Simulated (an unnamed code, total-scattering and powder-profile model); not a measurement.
# RbZnCl3: G(r) from the structure

Space group Pm-3m (no. 221), a = 5.0073 Å.

| site | atom | x | y | z |
| --- | --- | --- | --- | --- |
| 1a | Rb | 0 | 0 | 0 |
| 1b | Zn | 1/2 | 1/2 | 1/2 |
| 3c | Cl | 1/2 | 0 | 1/2 |

The structure is made up (other elements in a known structure type) and was relaxed with DFT (PBE) in that symmetry; it need not be stable.

Simulated PDF in the usual small-box form: Gaussian pair peaks weighted by bi bj/⟨b⟩² (atomic numbers for X-rays), the baseline −4πρ₀r, resolution damping and a Fourier cut at Qmax. Settings: X-ray weights (bi = Z), Uiso Rb 0.0067, Zn 0.0093, Cl 0.0095 Å², Qmax 27 Å⁻¹, Qdamp 0.04 Å⁻¹, Qbroad 0.01 Å⁻¹, δ₂ 2 Å², r up to 20.0 Å.

Q: Where are the maxima of G(r), and which pairs make the first ones?

| maximum (Å) | G (Å⁻²) | heaviest pairs near it |
| --- | --- | --- |
| 2.50 | 1.8 | Zn–Cl 2.504 Å, 6 per Zn on average |
| 3.54 | 5.6 | Rb–Cl 3.541 Å, 12 per Rb on average; Cl–Cl 3.541 Å, 8 per Cl on average |

Weights bi bj/⟨b⟩² an atom pair: Rb–Rb 2.46, Rb–Zn 1.99, Rb–Cl 1.13, Zn–Zn 1.62, Zn–Cl 0.92, Cl–Cl 0.52.

Maxima of clear prominence from the shortest distance on, r in Å (G in Å⁻²): 2.50 (1.8), 3.54 (5.6), 4.33 (2.7), 5.01 (1.9), 5.60 (1.9), 6.13 (4.9), 7.08 (2.5), 7.51 (0.6), 7.92 (2.2), 8.30 (3.1), 9.36 (5.4), 10.62 (2.2), 11.20 (2.7), 12.28 (1.2), 12.78 (5.7), 13.64 (1.8), 14.82 (3.6), 15.42 (1.9), 16.10 (1.7), 16.87 (0.1), 17.76 (4.0), 18.36 (2.9), 18.75 (1.1), 19.21 (1.0), 19.68 (1.6).

```json
{"r (Å)": "0.90", "G (Å⁻²)": "-0.45"}
{"r (Å)": "1.10", "G (Å⁻²)": "-0.55"}
{"r (Å)": "1.20", "G (Å⁻²)": "-0.60"}
{"r (Å)": "1.40", "G (Å⁻²)": "-0.70"}
{"r (Å)": "1.50", "G (Å⁻²)": "-0.75"}
{"r (Å)": "1.70", "G (Å⁻²)": "-0.85"}
{"r (Å)": "1.80", "G (Å⁻²)": "-0.90"}
{"r (Å)": "2.00", "G (Å⁻²)": "-1.00"}
{"r (Å)": "2.20", "G (Å⁻²)": "-1.01"}
{"r (Å)": "2.30", "G (Å⁻²)": "-0.54"}
{"r (Å)": "2.50", "G (Å⁻²)": "1.82"}
{"r (Å)": "2.60", "G (Å⁻²)": "0.85"}
{"r (Å)": "2.80", "G (Å⁻²)": "-1.28"}
{"r (Å)": "3.00", "G (Å⁻²)": "-1.49"}
{"r (Å)": "3.10", "G (Å⁻²)": "-1.53"}
{"r (Å)": "3.30", "G (Å⁻²)": "-0.66"}
{"r (Å)": "3.40", "G (Å⁻²)": "2.01"}
{"r (Å)": "3.60", "G (Å⁻²)": "4.74"}
{"r (Å)": "3.70", "G (Å⁻²)": "1.20"}
{"r (Å)": "3.90", "G (Å⁻²)": "-1.84"}
{"r (Å)": "4.10", "G (Å⁻²)": "-1.34"}
{"r (Å)": "4.20", "G (Å⁻²)": "0.46"}
{"r (Å)": "4.40", "G (Å⁻²)": "2.02"}
{"r (Å)": "4.50", "G (Å⁻²)": "-0.32"}
{"r (Å)": "4.70", "G (Å⁻²)": "-2.06"}
{"r (Å)": "4.80", "G (Å⁻²)": "-1.34"}
{"r (Å)": "5.00", "G (Å⁻²)": "1.86"}
{"r (Å)": "5.20", "G (Å⁻²)": "-1.27"}
{"r (Å)": "5.30", "G (Å⁻²)": "-1.96"}
{"r (Å)": "5.50", "G (Å⁻²)": "0.81"}
{"r (Å)": "5.60", "G (Å⁻²)": "1.87"}
{"r (Å)": "5.80", "G (Å⁻²)": "-1.11"}
{"r (Å)": "6.00", "G (Å⁻²)": "1.70"}
{"r (Å)": "6.10", "G (Å⁻²)": "4.64"}
{"r (Å)": "6.30", "G (Å⁻²)": "0.24"}
{"r (Å)": "6.40", "G (Å⁻²)": "-2.24"}
{"r (Å)": "6.60", "G (Å⁻²)": "-3.18"}
{"r (Å)": "6.70", "G (Å⁻²)": "-3.16"}
{"r (Å)": "6.90", "G (Å⁻²)": "-1.29"}
{"r (Å)": "7.10", "G (Å⁻²)": "2.42"}
{"r (Å)": "7.20", "G (Å⁻²)": "0.54"}
{"r (Å)": "7.40", "G (Å⁻²)": "-0.34"}
{"r (Å)": "7.50", "G (Å⁻²)": "0.58"}
{"r (Å)": "7.70", "G (Å⁻²)": "-0.71"}
{"r (Å)": "7.90", "G (Å⁻²)": "2.18"}
{"r (Å)": "8.00", "G (Å⁻²)": "1.35"}
{"r (Å)": "8.20", "G (Å⁻²)": "1.58"}
{"r (Å)": "8.30", "G (Å⁻²)": "3.14"}
{"r (Å)": "8.50", "G (Å⁻²)": "-0.79"}
{"r (Å)": "8.60", "G (Å⁻²)": "-1.00"}
{"r (Å)": "8.80", "G (Å⁻²)": "-1.62"}
{"r (Å)": "9.00", "G (Å⁻²)": "-1.30"}
{"r (Å)": "9.10", "G (Å⁻²)": "-0.79"}
{"r (Å)": "9.30", "G (Å⁻²)": "4.48"}
{"r (Å)": "9.40", "G (Å⁻²)": "5.07"}
{"r (Å)": "9.60", "G (Å⁻²)": "-2.52"}
{"r (Å)": "9.70", "G (Å⁻²)": "-4.03"}
{"r (Å)": "9.90", "G (Å⁻²)": "-3.23"}
{"r (Å)": "10.10", "G (Å⁻²)": "-1.88"}
{"r (Å)": "10.20", "G (Å⁻²)": "-0.94"}
{"r (Å)": "10.40", "G (Å⁻²)": "0.61"}
{"r (Å)": "10.50", "G (Å⁻²)": "1.21"}
{"r (Å)": "10.70", "G (Å⁻²)": "1.65"}
{"r (Å)": "10.90", "G (Å⁻²)": "1.16"}
{"r (Å)": "11.00", "G (Å⁻²)": "1.13"}
{"r (Å)": "11.20", "G (Å⁻²)": "2.73"}
{"r (Å)": "11.30", "G (Å⁻²)": "1.67"}
{"r (Å)": "11.50", "G (Å⁻²)": "-0.17"}
{"r (Å)": "11.60", "G (Å⁻²)": "-0.53"}
{"r (Å)": "11.80", "G (Å⁻²)": "-1.69"}
```

Partial contributions at the maxima (each with its share of the baseline):

| r (Å) | Rb-Rb | Rb-Zn | Rb-Cl | Zn-Zn | Zn-Cl | Cl-Cl |
| --- | --- | --- | --- | --- | --- | --- |
| 2.50 | -0.1 | -0.2 | -0.3 | -0.1 | 2.8 | -0.2 |
| 3.55 | -0.2 | -0.3 | 4.7 | -0.1 | -0.4 | 1.9 |
| 4.35 | -0.2 | 4.5 | -0.6 | -0.1 | -0.5 | -0.4 |
| 5.00 | 1.8 | -0.4 | -0.7 | 1.0 | -0.5 | 0.6 |
| 5.60 | -0.3 | -0.4 | -0.7 | -0.2 | 4.0 | -0.5 |
| 6.15 | -0.3 | -0.5 | 4.6 | -0.2 | -0.7 | 1.8 |
| 7.10 | 2.4 | -0.5 | -0.9 | 1.3 | -0.7 | 0.8 |
| 7.50 | -0.4 | -0.6 | -1.0 | -0.2 | 3.3 | -0.6 |
| 7.90 | -0.4 | -0.6 | 3.1 | -0.2 | -0.8 | 1.0 |
| 8.30 | -0.4 | 6.3 | -1.0 | -0.2 | -0.9 | -0.7 |
| 9.35 | -0.4 | -0.7 | 5.6 | -0.3 | -0.8 | 2.0 |
| 10.60 | -0.5 | -0.5 | 3.0 | -0.3 | -0.5 | 0.9 |

Measured cost: 2.9 s on 4 threads of Arm Neoverse V1, shared host (unnamed code, cell relaxation, PBE, RbZnCl3, 5 atoms, k-mesh 5×5×5, cutoff 420 eV).

[Logs are printed without paths, hosts, clocks, repeated set-up lines and the standing remarks that a program may print on its own settings, such as how far it seeks lower states.]

[A formula made up here can match a known compound.]
